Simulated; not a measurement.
```
! title: Simulated STM of Al(221)
! method: plane-wave DFT, PBE-D3(BJ), built-in PAW; Tersoff-Hamann images (and 3 further levels or steps)
! program: unnamed code
! settings of one run: cutoff 420 eV, 20×8×1 k-mesh, Fermi-Dirac occupations, smearing width 0.05 eV, surface Al(221), biases (-0.05, -0.4, -1.2, 0.05, 0.4, 1.2) V, heights (3, 5) Å
! cost: 6 runs, 12 min in all on 2 threads of Arm Neoverse V2, shared host (the runs of this entry)
! notes: The program’s warnings: xc potential rough in thin density. Windows of 0.1 eV or less hold few states of the mesh, so their images are sensitive to sampling. The in-plane cell was held at the value typed in, not relaxed.
! work function: 4.00 eV
! filled states, sample bias -0.05 V, setpoint the mean density at 3 Å: corrugation 1.3 Å, highest over Al
! filled states, sample bias -0.05 V, setpoint the mean density at 5 Å: corrugation 0.95 Å, highest over Al
! filled states, sample bias -0.4 V, setpoint the mean density at 3 Å: corrugation 1.3 Å, highest over Al
! filled states, sample bias -0.4 V, setpoint the mean density at 5 Å: corrugation 0.98 Å, highest over Al
! filled states, sample bias -1.2 V, setpoint the mean density at 3 Å: corrugation 1.3 Å, highest over Al
! filled states, sample bias -1.2 V, setpoint the mean density at 5 Å: corrugation 0.85 Å, highest over Al
! empty states, sample bias +0.05 V, setpoint the mean density at 3 Å: corrugation 0.92 Å, highest over Al
! empty states, sample bias +0.05 V, setpoint the mean density at 5 Å: corrugation 0.55 Å, highest over Al
! empty states, sample bias +0.4 V, setpoint the mean density at 3 Å: corrugation 1.2 Å, highest over Al
! empty states, sample bias +0.4 V, setpoint the mean density at 5 Å: corrugation 0.81 Å, highest over Al
! empty states, sample bias +1.2 V, setpoint the mean density at 3 Å: corrugation 1.2 Å, highest over Al
! empty states, sample bias +1.2 V, setpoint the mean density at 5 Å: corrugation 0.83 Å, highest over Al
CELL_PARAMETERS angstrom
2.86378 0.00000 0.00000
0.00000 8.59135 0.00000
0.00000 0.00000 25.77500
ATOMIC_POSITIONS crystal
Al 0.50000 0.83333 0.32978
Al 0.00000 0.11111 0.35597
Al 0.50000 0.38889 0.38215
Al 0.00000 0.66667 0.40834
Al 0.50000 0.94270 0.43340
Al 0.00000 0.22166 0.45868
Al 0.50000 0.50331 0.48543
Al 0.00000 0.78109 0.51011
Al 0.50000 0.06027 0.53427
Al 0.00000 0.34020 0.55939
Al 0.50000 0.62224 0.58955
Al 0.00000 0.89486 0.61260
Al 0.50000 0.16577 0.63618
Al 0.00000 0.43812 0.66098
```

[Logs are printed without paths, hosts, clocks, repeated set-up lines and the standing remarks that a program may print on its own settings, such as how far it seeks lower states.]

[Hosts, paths, dates, database ids (printed as entryN), source tags and the programs' standing remarks are cut or masked in the printed files.]
